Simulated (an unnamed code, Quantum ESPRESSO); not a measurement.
## ZrTi in the Bh ordering: electron–phonon coupling with Quantum ESPRESSO

Aim: mode couplings and λ of ZrTi in the Bh ordering by double-delta sums in Quantum ESPRESSO. The first relaxation steps of the session are not shown, so no cell shown is the starting entry, unless a step says so.

Method: DFT PBEsol, scalar-relativistic, plane waves, PAW, in the first sound run; inputs show where later runs differ, in the unnamed code and Quantum ESPRESSO 7.5.

Most raw output is cut from this account.

The structure was built from a prototype and need not be the compound's stable phase.

### 1. The cell after earlier relaxation steps

Symmetry: P-6m2, No. 187, hexagonal system. Conventional cell: a = 3.059 Å, b = 3.059 Å, c = 4.858 Å, α = 90.00°, β = 90.00°, γ = 120.00°. Ti has 6 Zr at 3.00 Å and 6 Ti at 3.06 Å nearest. Zr has 6 Ti at 3.00 Å and 6 Zr at 3.06 Å nearest. Farther neighbours are not listed.

### 2. Tight relaxation

Phonons are second derivatives about the minimum, so the remaining forces must be small: the thresholds are tightened. Earlier relaxation steps are not shown.

The input, input.yaml:

```yaml
crystal:
  lattice:
    - [3.058942337, -2.8769e-06, 0.0]
    - [-1.5294686771, 2.649123211, 0.0]
    - [0.0, 0.0, 4.8584108723]
  atoms:
    - { symbol: Ti, position: [0.3333333333, 0.6666666667, 0.25] }
    - { symbol: Zr, position: [0.6666666667, 0.3333333333, 0.75] }
kpoints:
  mp_grid: { grid: [12, 12, 6] }
hamiltonian:
  xc: pbesol
scf:
  occupations: { method: methfessel_paxton, width: 0.2 }
output:
  forces: true
  stress: true
  eigenvalues: true
relax:
  adjacent_minimum: "off"
  f_tol: 0.001
  max_steps: 60
  cell: { stress_tol: 0.01 }
```

On the command line:

```
$ dft run input.yaml --threads 4 --pin off --max-ram 8192MiB --backend cpu --events-out ev --progress --plain --runs-dir out
```

Run time: 5.6 s. Hardware: 4 threads of Arm Neoverse V2, shared host; peak memory 0.41 GiB; 21 s of CPU time.

Little changed from the start: no atom moved by 0.005 Å and no cell edge by 0.1 %.

This step gave:

```yaml
pressure: -7.98e-5 GPa
volume_per_atom: 19.68 Å³
metallic_on_mesh: yes
gap_on_the_k_mesh: 0 eV
```

The largest force is now zero by symmetry and the largest stress component 2.4e-4 GPa.

### 3. Ground state with pw.x

ph.x needs a tightly converged ground state on the same k mesh; the cell is that of the step before.

This step: DFT PBEsol, scalar-relativistic, plane waves, GBRV ultrasoft pseudopotentials (Quantum ESPRESSO 7.5).

The input, pw.in:

```
&CONTROL
  calculation = 'scf'
  prefix      = 'x'
  outdir      = './tmp'
  pseudo_dir  = './pseudo'
  tprnfor     = .true.
  tstress     = .true.
/
&SYSTEM
  ibrav       = 0
  nat         = 2
  ntyp        = 2
  ecutwfc     = 45.0
  ecutrho     = 360.0
  occupations = 'smearing'
  smearing    = 'gaussian'
  degauss     = 0.01469973
  nbnd        = 22
/
&ELECTRONS
  conv_thr    = 1.0d-11
  mixing_beta = 0.5
/
ATOMIC_SPECIES
 Ti     47.8670  Ti.upf
 Zr     91.2240  Zr.upf
CELL_PARAMETERS angstrom
     3.060042465   -0.000002878    0.000000000
    -1.530018740    2.650075950    0.000000000
     0.000000000    0.000000000    4.854080387
ATOMIC_POSITIONS crystal
 Ti     0.333333333   0.666666667   0.250000000
 Zr     0.666666667   0.333333333   0.750000000
K_POINTS automatic
 8 8 4 0 0 0
```

On the command line:

```
$ OMP_NUM_THREADS=1 mpirun -n 4 pw.x -nk 4 -in pw.in > pw.x.log
```

This step gave:

```
pressure : 0.006000 GPa
```

With these potentials, mesh and smearing the cell is at 0.0060 GPa.

### 4. Phonons and couplings with ph.x: Gaussian smearing of 0.2 eV

ph.x gives each mode's frequency and linewidth; λ of a mode follows from Gaussian double-delta sums over the k mesh, here at four widths.

The input, ph.in:

```
phonons and couplings
&INPUTPH
  prefix          = 'x'
  outdir          = './tmp'
  tr2_ph          = 1.0d-15
  fildyn          = 'x.dyn'
  fildvscf        = 'dvscf'
  ldisp           = .true.
  nq1             = 2
  nq2             = 2
  nq3             = 2
  electron_phonon = 'simple'
  el_ph_ngauss    = 0
  el_ph_sigma     = 0.00734986
  el_ph_nsigma    = 4
  alpha_mix(1)    = 0.5
  amass(1)        = 47.867
  amass(2)        = 91.224
/
```

On the command line:

```
$ OMP_NUM_THREADS=1 mpirun -n 4 ph.x -nk 4 -in ph.in > ph.x.log
```

This step gave:

| Quantity | Value |
| --- | --- |
| highest frequency, solved or plainly interpolated | 238.7 cm⁻¹ |
| omega log against width | 13.26, 11.61, 12.01, 12.65 meV, at widths 0.1 to 0.4 eV |

As ph.x prints them, no sum rule imposed; at the zone centre the sum is no linewidth. Double-delta sums:

```
q1   q2   q3  star  mode  omega (meV)  lambda_q, sigma 0.1 eV  lambda_q, sigma 0.2 eV  lambda_q, sigma 0.3 eV  lambda_q, sigma 0.4 eV  half width at sigma 0.2 (meV)
 0    0    0     1     1       -1.343                       0                       0                       0                       0                        8.27e-5
 0    0    0     1     2       -1.189                       0                       0                       0                       0                        8.27e-5
 0    0    0     1     3       -1.189                       0                       0                       0                       0                        8.27e-5
 0    0    0     1     4        10.58                   1.135                  0.5473                  0.4032                  0.3637                         0.1756
 0    0    0     1     5        10.58                   1.135                  0.5473                  0.4032                  0.3637                         0.1756
 0    0    0     1     6        24.61                  0.3391                  0.1899                  0.1996                  0.1898                           0.33
 0    0  0.5     1     1        5.831                  0.0695                  0.5649                  0.4941                  0.3893                        0.05509
 0    0  0.5     1     2        5.831                  0.0695                  0.5649                  0.4941                  0.3893                        0.05509
 0    0  0.5     1     3        10.01                   1.096                  0.3644                  0.2038                   0.173                         0.1047
 0    0  0.5     1     4        10.01                   1.096                  0.3644                  0.2038                   0.173                         0.1047
 0    0  0.5     1     5        17.07                  0.0508                  0.0502                  0.0874                  0.0983                        0.04194
 0    0  0.5     1     6        24.25                  0.0194                  0.0401                  0.0812                  0.0891                        0.06766
 0  0.5    0     3     1        8.316                  0.5341                  0.4695                  0.4385                  0.4391                        0.09314
 0  0.5    0     3     2         9.74                  0.2248                  0.2012                  0.2398                  0.3041                        0.05476
 0  0.5    0     3     3        23.04                  0.0135                  0.0223                  0.0364                  0.0491                          0.034
 0  0.5    0     3     4        24.19                  0.0916                  0.0772                  0.0968                  0.1233                         0.1296
 0  0.5    0     3     5         25.1                  0.1958                  0.0974                  0.0796                  0.0852                         0.1759
 0  0.5    0     3     6        25.33                  0.0989                  0.0573                  0.0706                  0.0859                         0.1055
 0  0.5  0.5     3     1        12.78                  0.0495                  0.0764                  0.1277                  0.1767                        0.03581
 0  0.5  0.5     3     2        14.29                   0.947                  0.3858                  0.2335                  0.1908                         0.2259
 0  0.5  0.5     3     3        19.08                  0.0082                  0.0184                  0.0377                  0.0582                        0.01923
 0  0.5  0.5     3     4        21.01                  0.1939                  0.1135                  0.1032                  0.1115                         0.1437
 0  0.5  0.5     3     5        26.44                  0.0532                   0.054                   0.066                  0.0892                         0.1082
 0  0.5  0.5     3     6        29.59                  0.1306                  0.0761                  0.0728                   0.076                         0.1912
```

Mean over the q mesh without its centre; few wavevectors enter, so none of the widths can be taken as converged. The coupling constant λ, lambda by Gaussian width:

```
Gaussian width (eV)  coupling constant λ, lambda
              0.100                         1.43
              0.200                        0.985
              0.300                        0.910
              0.400                        0.954
```

λ runs from 1.43 at 0.1 eV to 0.954 at 0.4 eV.

[end of part 1 of 2]

[Logs are printed without paths, hosts, clocks, repeated set-up lines and the standing remarks that a program may print on its own settings, such as how far it seeks lower states.]

[Hosts, paths, dates, database ids (printed as entryN), source tags and the programs' standing remarks are cut or masked in the printed files.]
